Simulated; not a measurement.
InGa2 (built on the sites of a database entry of YGa2): the cell at rest. It takes space group P6/mmm (No. 191, hexagonal). Conventional cell: a = 4.723 Å, b = 4.723 Å, c = 3.216 Å, α = 90.00°, β = 90.00°, γ = 120.00°. Nearest to In lie 12 Ga at 3.17 Å and 2 In at 3.22 Å. Nearest to Ga lie 3 Ga at 2.73 Å and 6 In at 3.17 Å. Farther neighbours are not listed. The calculation used DFT PBEsol, scalar-relativistic, plane waves, PAW, with cutoff 420 eV, 12×12×12 k-mesh, Methfessel-Paxton occupations, smearing width 0.2 eV in one of its runs. The space group after relaxation (within 0.01 Å) is P6/mmm. The lattice constant a is 4.723 Å, the lattice constant b is 4.723 Å and the lattice constant c is 3.216 Å. The volume per atom is 20.7 Å³. It took 4 runs, 43 s in all on 8 threads of AMD EPYC 7R13 (Zen 3), shared host (the runs of this entry). The forces vanish by symmetry and the pressure is 0.003 GPa, within the tolerances set. The cell now holds 20.71 Å³/atom. The relaxation keeps the symmetry of its start, so it says nothing on stability against lower symmetry. The structure was built from a prototype and need not be the compound's stable phase. The runs are without spin polarisation, although the cell has an odd electron count. The starting cell was built on a prototype and not taken from a measurement, so the phase need not exist.

```xyz
3
Lattice="4.7226 0.0000 0.0000 -2.3613 4.0899 0.0000 0.0000 0.0000 3.2160" Properties=species:S:1:pos:R:3 pbc="T T T"
In    0.0000    0.0000    0.0000
Ga    0.0000    2.7266    1.6080
Ga    2.3613    1.3633    1.6080
```

[Logs are printed without paths, hosts, clocks, repeated set-up lines and the standing remarks that a program may print on its own settings, such as how far it seeks lower states.]

[Hosts, paths, dates, database ids (printed as entryN), source tags and the programs' standing remarks are cut or masked in the printed files.]
